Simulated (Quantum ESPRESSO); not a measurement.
# 1T-PtTe2, 2 layers, AA stacking: a series in the field along the normal, part 3 of 4

Aim: how the results for 1T-PtTe2, 2 layers, AA stacking change with the field along the normal.

Quantum ESPRESSO 7.5; plane-wave DFT, PBE, GBRV ultrasoft pseudopotentials.

So far. Step 2 (Variable-cell relaxation of the reference):  The last row is no step: it is a fresh SCF in the final cell with a new plane-wave basis, -0 meV from the row before. Step 3 (SCF with pw.x, 0 V/Å): By band count these two levels touch or overlap: there is no gap, and they are no band edges.

## 5. Band structure, 0 V/Å

Bands along a path place the edges.

The input, m0.bands.in:

```
&control
  prefix = 'm0.bands'
  outdir = './out'
  pseudo_dir = './pseudo'
  calculation = 'bands'
  tefield = .true.
  dipfield = .true.
/
&system
  ibrav = 0
  nat = 6
  ntyp = 2
  ecutwfc = 40
  ecutrho = 200
  occupations = 'smearing'
  smearing = 'fd'
  degauss = 0.002
  edir = 3
  emaxpos = 0.97
  eopreg = 0.04
  eamp = 0.0
  nbnd = 34
/
&electrons
  conv_thr = 1e-07
  mixing_beta = 0.4
  electron_maxstep = 120
  mixing_mode = 'local-TF'
/
ATOMIC_SPECIES
  Te  127.6000  te_pbe_v1.uspp.F.UPF
  Pt  195.0840  pt_pbe_v1.4.uspp.F.UPF
CELL_PARAMETERS angstrom
  4.02485316100000 0.00000000000000 0.00000000000000
  -2.01242658100000 3.48562508400000 0.00000000000000
  0.00000000000000 0.00000000000000 25.09665355100000
ATOMIC_POSITIONS crystal
  Te  0.666666666700 0.333333333300 0.341041428700
  Pt  0.000000000000 0.000000000000 0.397488447000
  Te  0.333333333300 0.666666666700 0.451931392900
  Te  0.666666666700 0.333333333300 0.548068607100
  Pt  0.000000000000 0.000000000000 0.602511553000
  Te  0.333333333300 0.666666666700 0.658958571300
K_POINTS crystal_b
4
  0.0000000000 0.0000000000 0.0000000000 10
  0.5000000000 0.0000000000 0.0000000000 10
  0.3333333333 0.3333333333 0.0000000000 10
  0.0000000000 0.0000000000 0.0000000000 1
```

On the command line:

```
> cp -r out/m0.scf.save out/m0.bands.save
> cp out/m0.scf.xml out/m0.bands.xml
> OMP_NUM_THREADS=1 mpirun -n 4 pw.x -nk 4 -in m0.bands.in > m0.bands.out
```

What it wrote:

```text
[banner, memory and clock lines left out]
Program PWSCF v.7.5 starts

          URL

     Presently no symmetry can be used with electric field

     Atomic positions and unit cell read from directory:
     ./out/m0.bands.save/

     G-vector sticks info

     bravais-lattice index     =            0
     lattice parameter (alat)  =       7.6059  a.u.
     unit-cell volume          =    2375.9819 (a.u.)^3
     number of atoms/cell      =            6
     number of atomic types    =            2
     number of electrons       =        56.00
     number of Kohn-Sham states=           34
     kinetic-energy cutoff     =      40.0000  Ry
     charge density cutoff     =     200.0000  Ry
     Exchange-correlation=  SLA  PW   PBX  PBC
                           (   1   4   3   4   0   0   0)

     celldm(1)=   7.605870  celldm(2)=   0.000000  celldm(3)=   0.000000
     celldm(4)=   0.000000  celldm(5)=   0.000000  celldm(6)=   0.000000

     crystal axes: (cart. coord. in units of alat)
               a(1) = (   1.000000   0.000000   0.000000 )
               a(2) = (  -0.500000   0.866025   0.000000 )
               a(3) = (   0.000000   0.000000   6.235421 )

     reciprocal axes: (cart. coord. in units 2 pi/alat)
               b(1) = (  1.000000  0.577350 -0.000000 )
               b(2) = (  0.000000  1.154701  0.000000 )
               b(3) = (  0.000000 -0.000000  0.160374 )

     PseudoPot. # 1 for Te read from file:
     ./pseudo/te_pbe_v1.uspp.F.UPF
     Pseudo is Ultrasoft + core correction, Zval =  6.0
     Generated by new atomic code, or converted to UPF format
     Using radial grid of  891 points,  5 beta functions with:
                l(1) =   0
                l(2) =   0
                l(3) =   1
                l(4) =   1
                l(5) =   2
     Q(r) pseudized with  6 coefficients,  rinner =    1.800   1.800   1.800
                                                       1.800   1.800

     PseudoPot. # 2 for Pt read from file:
     ./pseudo/pt_pbe_v1.4.uspp.F.UPF
     Pseudo is Ultrasoft + core correction, Zval = 16.0
     Generated by new atomic code, or converted to UPF format
     Using radial grid of  985 points,  6 beta functions with:
                l(1) =   0
                l(2) =   0
                l(3) =   1
                l(4) =   1
                l(5) =   2
                l(6) =   2
     Q(r) pseudized with  8 coefficients,  rinner =    1.300   1.300   1.300
                                                       1.300   1.300

     atomic species   valence    mass     pseudopotential
     Te                6.00   127.60000     Te( 1.00)
     Pt               16.00   195.08400     Pt( 1.00)

     No symmetry found

   Cartesian axes

     site n.     atom                  positions (alat units)
         1        Te     tau(   1) = (   0.5000000   0.2886751   2.1265369  )
         2        Pt     tau(   2) = (   0.0000000   0.0000000   2.4785078  )
         3        Te     tau(   3) = (  -0.0000000   0.5773503   2.8179825  )
         4        Te     tau(   4) = (   0.5000000   0.2886751   3.4174385  )
         5        Pt     tau(   5) = (   0.0000000   0.0000000   3.7569131  )
         6        Te     tau(   6) = (  -0.0000000   0.5773503   4.1088841  )

     number of k points=    31  Fermi-Dirac smearing, width (Ry)=  0.0020
                       cart. coord. in units 2pi/alat
        k(    1) = (   0.0000000   0.0000000   0.0000000), wk =   0.0645161
        k(    2) = (   0.0500000   0.0288675   0.0000000), wk =   0.0645161
        k(    3) = (   0.1000000   0.0577350   0.0000000), wk =   0.0645161
        k(    4) = (   0.1500000   0.0866025   0.0000000), wk =   0.0645161
        k(    5) = (   0.2000000   0.1154701   0.0000000), wk =   0.0645161
        k(    6) = (   0.2500000   0.1443376   0.0000000), wk =   0.0645161
        k(    7) = (   0.3000000   0.1732051   0.0000000), wk =   0.0645161
        k(    8) = (   0.3500000   0.2020726   0.0000000), wk =   0.0645161
        k(    9) = (   0.4000000   0.2309401   0.0000000), wk =   0.0645161
        k(   10) = (   0.4500000   0.2598076   0.0000000), wk =   0.0645161
        k(   11) = (   0.5000000   0.2886751   0.0000000), wk =   0.0645161
        k(   12) = (   0.4833333   0.3175426   0.0000000), wk =   0.0645161
        k(   13) = (   0.4666667   0.3464102   0.0000000), wk =   0.0645161
        k(   14) = (   0.4500000   0.3752777   0.0000000), wk =   0.0645161
        k(   15) = (   0.4333333   0.4041452   0.0000000), wk =   0.0645161
        k(   16) = (   0.4166667   0.4330127   0.0000000), wk =   0.0645161
        k(   17) = (   0.4000000   0.4618802   0.0000000), wk =   0.0645161
        k(   18) = (   0.3833333   0.4907477   0.0000000), wk =   0.0645161
        k(   19) = (   0.3666667   0.5196152   0.0000000), wk =   0.0645161
        k(   20) = (   0.3500000   0.5484828   0.0000000), wk =   0.0645161
        k(   21) = (   0.3333333   0.5773503   0.0000000), wk =   0.0645161
        k(   22) = (   0.3000000   0.5196152   0.0000000), wk =   0.0645161
        k(   23) = (   0.2666667   0.4618802   0.0000000), wk =   0.0645161
        k(   24) = (   0.2333333   0.4041452   0.0000000), wk =   0.0645161
        k(   25) = (   0.2000000   0.3464102   0.0000000), wk =   0.0645161
        k(   26) = (   0.1666667   0.2886751   0.0000000), wk =   0.0645161
        k(   27) = (   0.1333333   0.2309401   0.0000000), wk =   0.0645161
        k(   28) = (   0.1000000   0.1732051   0.0000000), wk =   0.0645161
        k(   29) = (   0.0666667   0.1154701   0.0000000), wk =   0.0645161
        k(   30) = (   0.0333333   0.0577350   0.0000000), wk =   0.0645161
        k(   31) = (   0.0000000   0.0000000   0.0000000), wk =   0.0645161

     Dense  grid:   113529 G-vectors     FFT dimensions: (  36,  36, 216)

     Smooth grid:    81395 G-vectors     FFT dimensions: (  32,  32, 192)

     The potential is recalculated from file :
     ./out/m0.bands.save/charge-density

     negative rho (up, down):  3.435E-01 0.000E+00

     Adding external electric field

     Computed dipole along edir(3) :
        Dipole                0.0001 Ry au,          0.0003 Debye
        Dipole field          0.0000 Ry au,

        Potential amp.       -0.0001 Ry
        Total length         45.5288 bohr

     Starting wfcs are   40 randomized atomic wfcs

     Band Structure Calculation
     Davidson diagonalization with overlap

     ethr =  1.79E-10,  avg # of iterations = 39.3

     End of band structure calculation

          k = 0.0000 0.0000 0.0000 ( 10217 PWs)   bands (ev):

   -51.3587 -51.3587 -51.3579 -51.3579 -51.3104 -51.3095 -11.7240 -11.0529
[...]
-51.3629 -51.3620 -51.3597 -51.3588 -51.3097 -51.3088 -10.0872  -9.6169
    -9.4245  -9.3982  -4.7912  -4.5683  -3.2581  -3.1445  -2.9438  -2.5369
    -2.3587  -1.7519  -1.3173  -1.2567  -1.2444  -1.1878  -1.1136  -0.8945
    -0.8925  -0.5275  -0.2708   0.7128   2.7251   2.9767   3.6175   4.1225
     5.0414   5.3372

          k = 0.4833 0.3175 0.0000 ( 10154 PWs)   bands (ev):

   -51.3629 -51.3620 -51.3597 -51.3589 -51.3097 -51.3088 -10.0823  -9.6149
    -9.4217  -9.3969  -4.7805  -4.5629  -3.3015  -3.0943  -2.9602  -2.5292
    -2.3577  -1.7675  -1.3228  -1.2582  -1.2281  -1.1985  -1.1647  -1.1241
    -0.6460  -0.5983  -0.1998   0.7163   2.7090   2.9595   3.6047   4.0743
     5.0756   5.3990

          k = 0.4667 0.3464 0.0000 ( 10152 PWs)   bands (ev):

   -51.3628 -51.3620 -51.3598 -51.3590 -51.3097 -51.3088 -10.0678  -9.6095
    -9.4135  -9.3928  -4.7485  -4.5472  -3.3697  -3.0065  -3.0030  -2.5141
    -2.3568  -1.8107  -1.4738  -1.3465  -1.2501  -1.2161  -1.1976  -1.1339
    -0.6855  -0.4491  -0.0877   0.7184   2.6641   2.9305   3.5238   3.9922
     5.1808   5.5465

          k = 0.4500 0.3753 0.0000 ( 10138 PWs)   bands (ev):

   -51.3627 -51.3619 -51.3599 -51.3591 -51.3097 -51.3088 -10.0440  -9.6024
    -9.4003  -9.3855  -4.6953  -4.5219  -3.4359  -3.0599  -2.9109  -2.5102
    -2.3643  -1.8734  -1.7504  -1.4383  -1.2483  -1.2438  -1.2116  -1.0787
    -0.7022  -0.3122   0.0093   0.6993   2.6115   2.9221   3.3228   3.9638
     5.3598   5.6858

          k = 0.4333 0.4041 0.0000 ( 10136 PWs)   bands (ev):

   -51.3626 -51.3618 -51.3601 -51.3593 -51.3097 -51.3088 -10.0117  -9.5959
    -9.3830  -9.3744  -4.6214  -4.4889  -3.4975  -3.1213  -2.8224  -2.5436
    -2.4005  -1.9654  -1.9440  -1.5839  -1.2610  -1.2538  -1.2250  -0.9878
    -0.6587  -0.2362   0.0835   0.6444   2.5716   2.9512   3.0523   3.9673
     5.6060   5.7301

          k = 0.4167 0.4330 0.0000 ( 10136 PWs)   bands (ev):

   -51.3625 -51.3616 -51.3603 -51.3595 -51.3096 -51.3088  -9.9718  -9.5930
    -9.3628  -9.3594  -4.5272  -4.4509  -3.5551  -3.1821  -2.7883  -2.6431
    -2.4551  -2.0686  -2.0013  -1.7139  -1.2788  -1.2758  -1.2334  -0.8764
    -0.5853  -0.2178   0.1348   0.5628   2.5355   2.7731   3.0288   3.9655
     5.6720   5.8995

          k = 0.4000 0.4619 0.0000 ( 10138 PWs)   bands (ev):

   -51.3624 -51.3615 -51.3606 -51.3597 -51.3096 -51.3088  -9.9256  -9.5962
    -9.3417  -9.3409  -4.4136  -4.4120  -3.6107  -3.2429  -2.8792  -2.8093
    -2.4184  -2.0868  -2.0279  -1.8076  -1.3101  -1.3012  -1.2482  -0.7535
    -0.5018  -0.2478   0.1628   0.4787   2.4860   2.5218   3.1504   3.9457
     5.5589   6.2094

          k = 0.3833 0.4907 0.0000 ( 10144 PWs)   bands (ev):

   -51.3622 -51.3613 -51.3609 -51.3600 -51.3096 -51.3088  -9.8743  -9.6075
    -9.3225  -9.3202  -4.3780  -4.2815  -3.6656  -3.3164  -3.0148  -2.9958
    -2.3110  -2.0702  -2.0313  -1.8708  -1.3565  -1.3267  -1.2782  -0.6290
    -0.4202  -0.3026   0.1666   0.4065   2.3243   2.4191   3.2955   3.9056
     5.4380   6.4983

          k = 0.3667 0.5196 0.0000 ( 10142 PWs)   bands (ev):

   -51.3620 -51.3611 -51.3611 -51.3603 -51.3096 -51.3088  -9.8197  -9.6288
    -9.3054  -9.3026  -4.3553  -4.1327  -3.7164  -3.4390  -3.1306  -3.1202
    -2.1874  -2.0382  -2.0291  -1.9095  -1.4241  -1.3518  -1.3172  -0.5155
    -0.3523  -0.3492   0.1524   0.3418   2.1998   2.3406   3.4423   3.8461
     5.3395   6.7257

          k = 0.3500 0.5485 0.0000 ( 10102 PWs)   bands (ev):

   -51.3618 -51.3613 -51.3609 -51.3605 -51.3096 -51.3087  -9.7635  -9.6616
    -9.2931  -9.2909  -4.3472  -3.9697  -3.7540  -3.6141  -3.1866  -3.1794
    -2.0875  -2.0345  -1.9869  -1.9278  -1.5118  -1.3713  -1.3478  -0.4261
    -0.3658  -0.3208   0.1481   0.2739   2.1565   2.2603   3.5749   3.7700
     5.2780   6.8583

          k = 0.3333 0.5774 0.0000 ( 10098 PWs)   bands (ev):

   -51.3616 -51.3615 -51.3608 -51.3607 -51.3096 -51.3087  -9.7083  -9.7079
    -9.2881  -9.2873  -4.3476  -3.8158  -3.7727  -3.7724  -3.1986  -3.1979
    -2.0481  -2.0479  -1.9375  -1.9373  -1.5643  -1.3791  -1.3597  -0.3725
    -0.3515  -0.3514   0.1969   0.1972   2.1882   2.1886   3.6820   3.6822
     5.2579   6.8957

          k = 0.3000 0.5196 0.0000 ( 10132 PWs)   bands (ev):

   -51.3620 -51.3611 -51.3611 -51.3603 -51.3096 -51.3088  -9.8497  -9.6164
    -9.3078  -9.3003  -4.3125  -4.0625  -3.7746  -3.4364  -3.1607  -3.1508
    -2.1199  -2.0818  -2.0369  -1.9765  -1.3886  -1.3425  -1.2779  -0.5772
    -0.3021  -0.2986   0.0590   0.4332   2.1019   2.4058   3.5010   3.7933
     5.3233   6.8230

          k = 0.2667 0.4619 0.0000 ( 10138 PWs)   bands (ev):

   -51.3621 -51.3612 -51.3607 -51.3598 -51.3097 -51.3088 -10.0615  -9.6190
    -9.3388  -9.3144  -4.1537  -4.1517  -3.7839  -3.1980  -3.0957  -2.9798
    -2.3113  -2.1345  -2.1237  -2.0202  -1.2534  -1.2517  -0.9584  -0.7781
    -0.3507  -0.2463   0.1207   0.7169   2.1128   2.6684   3.4036   3.7412
     5.4604   6.7184

          k = 0.2333 0.4041 0.0000 ( 10130 PWs)   bands (ev):

   -51.3620 -51.3611 -51.3603 -51.3594 -51.3097 -51.3089 -10.3307  -9.7751
    -9.3938  -9.2502  -4.0597  -3.9131  -3.7682  -3.1325  -3.0660  -2.7761
    -2.4454  -2.2043  -2.1964  -1.9896  -1.2099  -1.1767  -0.8262  -0.6328
    -0.2615  -0.0910   0.3164   0.9786   2.2205   2.7723   3.5144   3.5358
     5.6017   6.6377

          k = 0.2000 0.3464 0.0000 ( 10148 PWs)   bands (ev):

   -51.3616 -51.3608 -51.3599 -51.3590 -51.3098 -51.3090 -10.6287 -10.0146
    -9.4588  -9.1633  -3.9296  -3.8358  -3.4178  -3.1493  -3.0923  -2.7056
    -2.5712  -2.2223  -2.1919  -1.9288  -1.2463  -1.1612  -0.6364  -0.3315
     0.0861   0.2169   0.5357   1.1955   2.4132   2.7734   3.1537   3.7903
     5.7481   6.5716

          k = 0.1667 0.2887 0.0000 ( 10171 PWs)   bands (ev):

   -51.3611 -51.3602 -51.3595 -51.3587 -51.3100 -51.3091 -10.9247 -10.2792
    -9.5294  -9.0807  -3.9776  -3.5967  -3.1948  -3.1733  -3.1118  -2.6824
    -2.5749  -2.1744  -2.1096  -1.9255  -1.2386  -1.1370  -0.2345  -0.0319
     0.5167   0.5867   0.7587   1.4003   2.5517   2.8264   2.8724   3.9594
     5.9272   6.4708

          k = 0.1333 0.2309 0.0000 ( 10179 PWs)   bands (ev):

   -51.3605 -51.3596 -51.3592 -51.3584 -51.3101 -51.3092 -11.1938 -10.5326
    -9.6004  -9.0104  -4.0010  -3.4990  -3.2825  -3.2204  -3.1510  -2.6069
    -2.2535  -2.0973  -1.9751  -1.9054  -1.1343  -1.0462   0.2356   0.2762
     0.7839   0.8448   1.1104   1.6877   2.3044   2.9999   3.1050   3.9482
     6.1478   6.2932

          k = 0.1000 0.1732 0.0000 ( 10201 PWs)   bands (ev):

   -51.3598 -51.3590 -51.3589 -51.3581 -51.3102 -51.3094 -11.4181 -10.7501
    -9.6654  -8.9555  -4.0130  -3.4952  -3.3813  -3.2700  -3.2693  -2.6110
    -1.9555  -1.9338  -1.8167  -1.8131  -0.9231  -0.8396   0.4886   0.6971
     0.8433   1.0584   1.3613   2.0335   2.3722   3.3056   3.4016   3.7631
     6.0404   6.0875

          k = 0.0667 0.1155 0.0000 ( 10193 PWs)   bands (ev):

   -51.3592 -51.3588 -51.3584 -51.3580 -51.3103 -51.3095 -11.5857 -10.9153
    -9.7178  -8.9167  -4.0374  -3.4886  -3.4267  -3.3614  -3.3331  -2.7160
    -1.7809  -1.7625  -1.7128  -1.6954  -0.6942  -0.5058   0.6233   0.8480
     0.9285   1.3811   1.3983   2.3986   2.8856   3.3218   3.6391   3.8092
     5.7946   5.8236

          k = 0.0333 0.0577 0.0000 ( 10209 PWs)   bands (ev):

   -51.3588 -51.3587 -51.3580 -51.3579 -51.3104 -51.3095 -11.6891 -11.0181
    -9.7518  -8.8939  -4.0696  -3.4667  -3.4395  -3.4019  -3.3810  -2.8188
    -1.6786  -1.6687  -1.6453  -1.6362  -0.5647  -0.1976   0.5405   1.0155
     1.1203   1.4985   1.5862   2.5770   3.2368   3.3370   3.8969   4.0607
     5.4100   5.5857

          k = 0.0000 0.0000 0.0000 ( 10217 PWs)   bands (ev):

   -51.3587 -51.3587 -51.3579 -51.3579 -51.3104 -51.3095 -11.7240 -11.0529
    -9.7636  -8.8864  -4.0843  -3.4526  -3.4526  -3.3995  -3.3995  -2.8610
    -1.6427  -1.6427  -1.6197  -1.6197  -0.5309  -0.0863   0.4967   1.1630
     1.1630   1.6210   1.6210   2.4448   3.4407   3.4407   4.1223   4.1223
     5.1602   5.4807

     XML data file, pseudopotentials, collected wavefunctions

                                        0.00s GPU  (     415 calls)
```

It took 32 s on 4 MPI ranks of Arm Neoverse V2, shared host; peak memory 0.5 GiB.

Read from the output:

| Property | Result |
| --- | --- |
| valence top, on the run's zero | 2.577 eV |
| conduction bottom, on the run's zero | 2.102 eV |

Band numbers count within the set of bands kept for display. Electronic bands along the path, in eV, zero at the Fermi level; # counts the bands kept:

```tsv
point	#15	#16	#17	#18	#19	#20	#21	#22
Γ	-1.00	-0.54	-0.54	0.29	1.28	1.28	1.96	1.96
halfway	-1.65	-1.49	-1.13	-0.57	-0.01	0.83	1.32	1.80
M	-3.05	-2.69	-2.43	-1.45	0.57	0.82	1.46	1.96
halfway	-2.74	-2.38	-2.02	-1.60	0.38	0.61	0.87	1.81
K	-2.51	-2.51	-1.96	-1.96	0.03	0.03	1.52	1.52
halfway	-1.64	-1.57	-1.40	-0.76	0.39	0.67	0.71	1.80
Γ	-1.00	-0.54	-0.54	0.29	1.28	1.28	1.96	1.96
```

By band count these two levels touch or overlap: there is no gap, and they are no band edges.

## 6. SCF with pw.x, 0.05 V/Å

The input, m1.scf.in:

```
&control
  prefix = 'm1.scf'
  outdir = './out'
  pseudo_dir = './pseudo'
  calculation = 'scf'
  tprnfor = .true.
  tefield = .true.
  dipfield = .true.
/
&system
  ibrav = 0
  nat = 6
  ntyp = 2
  ecutwfc = 40
  ecutrho = 200
  occupations = 'smearing'
  smearing = 'fd'
  degauss = 0.002
  edir = 3
  emaxpos = 0.97
  eopreg = 0.04
  eamp = 0.00097235
  nbnd = 34
/
&electrons
  conv_thr = 1e-09
  mixing_beta = 0.4
  electron_maxstep = 120
  mixing_mode = 'plain'
  startingpot = 'file'
/
ATOMIC_SPECIES
  Te  127.6000  te_pbe_v1.uspp.F.UPF
  Pt  195.0840  pt_pbe_v1.4.uspp.F.UPF
CELL_PARAMETERS angstrom
  4.02485316100000 0.00000000000000 0.00000000000000
  -2.01242658100000 3.48562508400000 0.00000000000000
  0.00000000000000 0.00000000000000 25.09665355100000
ATOMIC_POSITIONS crystal
  Te  0.666666666700 0.333333333300 0.341041428700
  Pt  0.000000000000 0.000000000000 0.397488447000
  Te  0.333333333300 0.666666666700 0.451931392900
  Te  0.666666666700 0.333333333300 0.548068607100
  Pt  0.000000000000 0.000000000000 0.602511553000
  Te  0.333333333300 0.666666666700 0.658958571300
K_POINTS automatic
  6 6 1 0 0 0
```

On the command line:

```
> cp -r out/m0.scf.save out/m1.scf.save
> OMP_NUM_THREADS=1 mpirun -n 4 pw.x -nk 2 -in m1.scf.in > m1.scf.out
```

What it wrote:

```text
[banner, memory and clock lines left out]
Program PWSCF v.7.5 starts
[...]
number of electrons       =        56.00
     number of Kohn-Sham states=           34
     kinetic-energy cutoff     =      40.0000  Ry
     charge density cutoff     =     200.0000  Ry
[...]
number of k points=    20  Fermi-Dirac smearing, width (Ry)=  0.0020
[...]
Dense  grid:   113529 G-vectors     FFT dimensions: (  36,  36, 216)
[...]
The initial density is read from file :
[...]
negative rho (up, down):  3.435E-01 0.000E+00
[...]
Starting wfcs are   40 randomized atomic wfcs
[...]
negative rho (up, down):  3.435E-01 0.000E+00
[...]
estimated scf accuracy    <       0.05732988 Ry
[...]
negative rho (up, down):  3.436E-01 0.000E+00
[...]
estimated scf accuracy    <      18.58521853 Ry
[...]
negative rho (up, down):  3.436E-01 0.000E+00
[...]
estimated scf accuracy    <       0.00833185 Ry
[...]
negative rho (up, down):  3.435E-01 0.000E+00
[...]
estimated scf accuracy    <       0.00462254 Ry
[...]
negative rho (up, down):  3.435E-01 0.000E+00
[...]
estimated scf accuracy    <       0.00320518 Ry
[...]
negative rho (up, down):  3.435E-01 0.000E+00
[...]
estimated scf accuracy    <       0.00180985 Ry
[...]
negative rho (up, down):  3.435E-01 0.000E+00
[...]
estimated scf accuracy    <       0.00072644 Ry
[...]
negative rho (up, down):  3.435E-01 0.000E+00
[...]
estimated scf accuracy    <       0.00035141 Ry
[...]
negative rho (up, down):  3.435E-01 0.000E+00
[...]
estimated scf accuracy    <       0.00014615 Ry
[...]
negative rho (up, down):  3.435E-01 0.000E+00
[...]
estimated scf accuracy    <       0.00003244 Ry
[...]
negative rho (up, down):  3.435E-01 0.000E+00
[...]
estimated scf accuracy    <       0.00000003 Ry
[...]
negative rho (up, down):  3.435E-01 0.000E+00
[...]
estimated scf accuracy    <       0.00000015 Ry
[...]
negative rho (up, down):  3.435E-01 0.000E+00
[...]
estimated scf accuracy    <       0.00000014 Ry
[...]
negative rho (up, down):  3.435E-01 0.000E+00
[...]
estimated scf accuracy    <       0.00000025 Ry
[...]
negative rho (up, down):  3.435E-01 0.000E+00
[...]
estimated scf accuracy    <       0.00000043 Ry
[...]
negative rho (up, down):  3.435E-01 0.000E+00
[...]
estimated scf accuracy    <       0.00000003 Ry
[...]
negative rho (up, down):  3.435E-01 0.000E+00
[...]
estimated scf accuracy    <          1.7E-09 Ry
[...]
negative rho (up, down):  3.435E-01 0.000E+00
[...]
Computed dipole along edir(3) :
        Dipole                0.0781 Ry au,          0.1986 Debye
        Dipole field          0.0004 Ry au,
        E field amplitude [Ha a.u.]:  9.7235E-04
        Potential amp.        0.0509 Ry
        Total length         45.5288 bohr
[...]
the Fermi energy is     2.1652 ev
!    total energy              =    -527.53122347 Ry
     estimated scf accuracy    <          3.9E-10 Ry
     smearing contrib. (-TS)   =      -0.00025515 Ry
     internal energy E=F+TS    =    -527.53096831 Ry
[...]
one-electron contribution =   -2533.63469322 Ry
     hartree contribution      =    1278.42586933 Ry
     xc contribution           =    -171.63912165 Ry
     ewald contribution        =     899.31709688 Ry
     electric field correction =      -0.00011966 Ry
     convergence has been achieved in  18 iterations
     negative rho (up, down):  3.435E-01 0.000E+00
[...]
Total force =     0.007204     Total SCF correction =     0.000053
[...]
```

It took 45 s on 4 MPI ranks; peak memory 0.64 GiB.

Read from the output:

- free energy: -7177.4279 eV
- energy at zero smearing: -7177.4262 eV
- Fermi energy: 2.165 eV
- dipole along the normal: 0.04135 e·Å
- valence top, on the run's zero: 2.452 eV
- conduction bottom, on the run's zero: 2.193 eV

By band count these two levels touch or overlap: there is no gap, and they are no band edges.

(Part 3 of 4 ends here.)

[Logs are printed without paths, hosts, clocks, repeated set-up lines and the standing remarks that a program may print on its own settings, such as how far it seeks lower states.]

[Hosts, paths, dates, database ids (printed as entryN), source tags and the programs' standing remarks are cut or masked in the printed files.]

[Maps of the electrostatic potential energy from the unnamed code leave out the sawtooth potential of an applied field or a dipole correction, so their vacuum need not be flat; planar profiles and work functions include it.]
